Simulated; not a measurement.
# (GaAs)3(CuCl)1 [001] superlattice, started as zinc blende, mode at Γ of 44.9i cm⁻¹, pattern of space group no. 6: energy from the parent against largest atomic shift, fitted and tested on a withheld row

System: (GaAs)3(CuCl)1 [001] superlattice, started as zinc blende, mode at Γ of 44.9i cm⁻¹, pattern of space group no. 6, 3 As, 1 Cl, 1 Cu and 3 Ga in the cell. Cell as run: a = 3.994, b = 4.073, c = 11.071 Å, angles 90.0, 90.0, 90.0°, 8 atoms. From the study “What (GaAs)3(CuCl)1 [001] superlattice, started as zinc blende distorts into”.

Method: DFT PBEsol, scalar-relativistic, plane waves, PAW. Settings shared by all rows: cutoff 420 eV, Methfessel-Paxton occupations, smearing width 0.2 eV. How so shallow a well moves with the k mesh was not tested. Each path keeps the symmetry of its pattern, so a lower phase may lie along a pattern not tried. The starting cell was built on a prototype and not taken from a measurement, so the phase need not exist.

The table, with one value held back:

| largest atomic shift (Å) | energy from the parent (meV/atom) |
| --- | --- |
| 0 | 0.00 |
| 0.04 | -0.06 |
| 0.08 | ? |
| 0.14 | -0.53 |
| 0.22 | -0.56 |
| 0.32 | 1.65 |
| 0.45 | 13.06 |

**Question.** Choose a law, fit it, and give the withheld energy from the parent (largest atomic shift = 0.08 Å).

**Law.** Measured from the parent, where it is zero, the energy is expanded in even powers of the amplitude, as for a mode whose two signs are alike. In symbols, E = c2 u² + c4 u⁴ + c6 u⁶, with energy from the parent in meV/atom.

**Fit.** Least squares on 5 rows gives c2 = -37.4599, c4 = 543.448 and c6 = -197.401.

| largest atomic shift (Å) | computed | fit | computed − fit |
| --- | --- | --- | --- |
| 0.04 | -0.06 | -0.059 | -0.001 |
| 0.14 | -0.53 | -0.527 | -0.003 |
| 0.22 | -0.56 | -0.562 | 0.002 |
| 0.32 | 1.65 | 1.651 | -0.001 |
| 0.45 | 13.06 | 13.060 | 0.000 |

The quadratic term is negative, so the parent is unstable along this mode; the fit's minimum lies at u = 0.187 Å, 0.654 meV/atom down.

**Prediction.** At largest atomic shift = 0.08 Å the law predicts -0.218 meV/atom. The computed value is -0.22 meV/atom, within one unit of its last digit of the prediction. The row lies between fitted rows, so this is an interpolation. The miss is of the size of the rounding of the printed values.

Wall times in the study that this comes from, which may hold more runs than are used here (PBEsol, Ga3CuAs3Cl, 8 atoms, cutoff 420 eV), all on 8 threads of Arm Neoverse N1, shared host:

| run | k-mesh | runs | wall time |
| --- | --- | --- | --- |
| SCF | 4×4×2 | 1 | 9.2 s |
| cell relaxation | 6×6×2 | 1 | 75 s |
| cell relaxation | 10×10×4 | 1 | 3.3 min |
| cell relaxation | 12×12×4 | 1 | 4.5 min |
| DFPT phonons | 12×12×4 | 1 | 23 min |
| SCF | 12×12×4 | 8 | 45 s to 4.3 min each |

[Hosts, paths, dates, database ids (printed as entryN), source tags and the programs' standing remarks are cut or masked in the printed files.]
